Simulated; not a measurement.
# 1 ML Co on Pd(111), hcp site, 3 substrate layers: parallel and opposed starts

Wanted: the moments of 1 ML Co on Pd(111), hcp site, 3 substrate layers and the energy of each order that was tried.

Method: PBE; plane-wave spin-polarised DFT, collinear, PAW, relaxation of atoms; PAW set soft_1.

Report form: the programs' logs are mostly left out.

### Step 1. The structure

The cell holds 4 atoms: 3 Pd and 1 Co. Its edges and angles: a = 2.753 Å, b = 2.753 Å, c = 20.586 Å, α = 90.0°, β = 90.0°, γ = 120.0°. pseudomorphic film on the measured substrate lattice, hard-sphere layer spacings, unrelaxed, 14 A of vacuum. Vacuum lies along c.

### Step 2. A first, coarse relaxation

The atoms that the input leaves free are moved downhill until their forces fall under the threshold; the cell stays fixed.

The input, input.yaml:

```yaml
crystal:
  lattice:
    - [2.752767, 0.0, 0.0]
    - [-1.376383, 2.383966, 0.0]
    - [0.0, 0.0, 20.586178]
  atoms:
    - { symbol: Pd, position: [0.0, 0.0, 0.340034] }
    - { symbol: Pd, position: [0.666667, 0.333333, 0.449215] }
    - { symbol: Pd, position: [0.333333, 0.666667, 0.558396] }
    - { symbol: Co, position: [0.666667, 0.333333, 0.659966], spin: 2.0 }
magnetization:
  spin_polarized: true
kpoints:
  mp_grid: { grid: [10, 10, 1] }
hamiltonian:
  xc: pbe
  pseudopotentials: { kind: paw, paw: { folder: soft_1 } }
scf:
  occupations: { method: fermi_dirac, width: 0.15 }
  lower_state_search: "off"
relax:
  adjacent_minimum: "off"
  f_tol: 0.05
  max_steps: 40
```

On the command line:

```sh
> dft run input.yaml --threads 4 --pin off --max-ram 8192MiB --backend cpu --events-out ev --progress --plain --runs-dir out
```

The job ended after 13 s (4 threads of Arm Neoverse V2, shared host; peak memory 0.49 GiB).

Relaxation path:

| step | energy less that of the first step (eV) | largest force component (eV/Å) |
| --- | --- | --- |
| 1 | 0.0000 | 0.7322 |
| 2 | -0.0337 | 0.1502 |
| 3 | -0.0390 | 0.0140 |

Forces are held to the 6 operations that the run works with; a distortion that breaks them can't arise in this run.

The atoms that moved most (Å):

| atom | dx | dy | dz | length |
| --- | --- | --- | --- | --- |
| Pd3 | 0.000 | 0.000 | 0.074 | 0.074 |
| Pd1 | 0.000 | 0.000 | -0.073 | 0.073 |
| Pd2 | 0.000 | 0.000 | -0.012 | 0.012 |
| Co4 | 0.000 | 0.000 | 0.011 | 0.011 |

The relaxed structure:

```xyz
4
Lattice="2.7528 0.0000 0.0000 -1.3764 2.3840 0.0000 0.0000 0.0000 20.5862" Properties=species:S:1:pos:R:3
Pd    0.0000    0.0000    6.9271
Pd    1.3764    0.7947    9.2355
Pd    0.0000    1.5893   11.5695
Co    1.3764    0.7947   13.5969
```

The relaxation ends 9.7 meV an atom lower, with a largest force component of 0.014 eV/Å.

### Step 3. Relaxing the structure

The relaxation goes on from the geometry reached so far.

input.yaml, the sections that differ from step 2:

```yaml
crystal:
  lattice:
    - [2.75276691, -2.9e-07, 0.0]
    - [-1.37638321, 2.38396622, 0.0]
    - [0.0, 0.0, 20.586178]
  atoms:
    - { symbol: Pd, position: [0.0, 0.0, 0.33649512] }
    - { symbol: Pd, position: [0.66666667, 0.33333333, 0.44862662] }
    - { symbol: Pd, position: [0.33333333, 0.66666667, 0.56200478] }
    - { symbol: Co, position: [0.66666667, 0.33333333, 0.66048449], spin: 2.0 }
kpoints:
  mp_grid: { grid: [16, 16, 1] }
relax:
  adjacent_minimum: "off"
  f_tol: 0.01
  max_steps: 60
# magnetization, hamiltonian, scf: as in step 2
```

It took 24 s on 4 threads; peak memory 0.59 GiB; 94 s of CPU time.

Hardly anything moved in the relaxation; the energy changed by under 0.2 meV an atom.

### Step 4. Start 1: ferro +

The first start has every moment pointing the same way.

input.yaml, the sections that differ from step 3:

```yaml
crystal:
  lattice:
    - [2.75276691, -2.9e-07, 0.0]
    - [-1.37638321, 2.38396622, 0.0]
    - [0.0, 0.0, 20.586178]
  atoms:
    - { symbol: Pd, position: [0.0, 0.0, 0.33632172] }
    - { symbol: Pd, position: [0.66666667, 0.33333333, 0.44852506] }
    - { symbol: Pd, position: [0.33333333, 0.66666667, 0.5620836] }
    - { symbol: Co, position: [0.66666667, 0.33333333, 0.66068063], spin: 2.0 }
checkpoint:
  write: ground.run
  compress: false
  write_wavefunctions: false
  write_every: 100000
# magnetization, kpoints, hamiltonian, scf: as in step 3
# relax: removed
```

Run time: 14 s. Hardware: 4 threads; peak memory 0.54 GiB.

Site moment by atom:

| atom | site moment (μB) |
| --- | --- |
| Pd1 | 0.04 |
| Pd2 | 0.11 |
| Pd3 | 0.32 |
| Co4 | 2.07 |

The run ends ferromagnetic, with moments up to 2.07 μB.

### Step 5. Run 2 (antiferro q=(0,1/2,0) +−)

Wavevectors q are in fractions of the reciprocal vectors of the first cell as typed.

Now an order with opposed moments, at the same cutoff and smearing.

The cell is doubled to 8 atoms to hold this order.

input.yaml, the sections that differ from step 4:

```yaml
crystal:
  lattice:
    - [2.75276691, -2.9e-07, 0.0]
    - [-2.75276642, 4.76793244, 0.0]
    - [0.0, 0.0, 20.586178]
  atoms:
    - { symbol: Pd, position: [0.0, 0.0, 0.33632172] }
    - { symbol: Pd, position: [0.0, 0.5, 0.33632172] }
    - { symbol: Pd, position: [0.66666667, 0.166666665, 0.44852506] }
    - { symbol: Pd, position: [0.66666667, 0.666666665, 0.44852506] }
    - { symbol: Pd, position: [0.33333333, 0.333333335, 0.5620836] }
    - { symbol: Pd, position: [0.33333333, 0.833333335, 0.5620836] }
    - { symbol: Co, position: [0.66666667, 0.166666665, 0.66068063], spin: 2.0 }
    - { symbol: Co, position: [0.66666667, 0.666666665, 0.66068063], spin: -2.0 }
kpoints:
  mp_grid: { grid: [16, 8, 1] }
# magnetization, hamiltonian, scf, checkpoint: as in step 4
```

It took 51 s on 4 threads; peak memory 1.4 GiB; 3.3 min of CPU time.

Site moment by atom:

| atom | site moment (μB) |
| --- | --- |
| Pd1 | -0.01 |
| Pd2 | 0.01 |
| Pd3 | 0.00 |
| Pd4 | 0.00 |
| Pd5 | 0.06 |
| Pd6 | -0.06 |
| Co7 | 1.91 |
| Co8 | -1.91 |

The run ends antiferromagnetic, with moments up to 1.91 μB, 49.6 meV an atom above the first run in free energy.

### Step 6. Energies of the orders

Lowest of the starts tried; no proof of the ground state. Ranking, by row:

| typed order | final state | order kept | energy over the lowest (meV an atom) | energy (meV a magnetic atom) | largest moment (μB) | net moment (μB a cell) | atoms |
| --- | --- | --- | --- | --- | --- | --- | --- |
| ferro + | ferromagnetic | yes | 0 | 0 | 2.065 | 2.442 | 4 |
| antiferro q=(0,1/2,0) +- | antiferromagnetic | yes | 49.59 | 198.4 | 1.906 | 0 | 8 |

### Step 7. Summary of results

| Quantity | Value |
| --- | --- |
| lowest state found | ferromagnetic (typed ferro +) |
| largest site moment in that state | 2.07 μB |
| net moment a cell in that state | 2.44 μB |
| next state | antiferromagnetic, 198 meV a magnetic atom higher |

What this shows: Of the runs that finished, the ferromagnetic state from the start «ferro +» lies lowest, with moments up to 2.07 μB, 198 meV a magnetic atom below the next, an antiferromagnetic state. These are free energies at a smearing of 0.15 eV; extrapolated to zero width the step to the next state is 250 meV a magnetic atom.

Caveats: Only free energies at a smearing of 0.15 eV are compared; with states at the Fermi level the differences shift at zero width. Only 2 distinct collinear end states were compared; further patterns, canted and longer-period orders are not in the ranking. The self-consistent state leaves out spin–orbit coupling, though moments sit on 4d or 5d atoms. The program's own search for lower states was off in the run that this rests on.

[Logs and program files are shortened in this print: banners, set-up blocks, solver, clock and traceback lines can be left out without a mark of their own.]

[Logs are printed without paths, hosts, clocks, repeated set-up lines and the standing remarks that a program may print on its own settings, such as how far it seeks lower states.]

[Hosts, paths, dates, database ids (printed as entryN), source tags and the programs' standing remarks are cut or masked in the printed files.]

[Where a cell is said to come from a database of computed structures, the database is the Materials Project.]
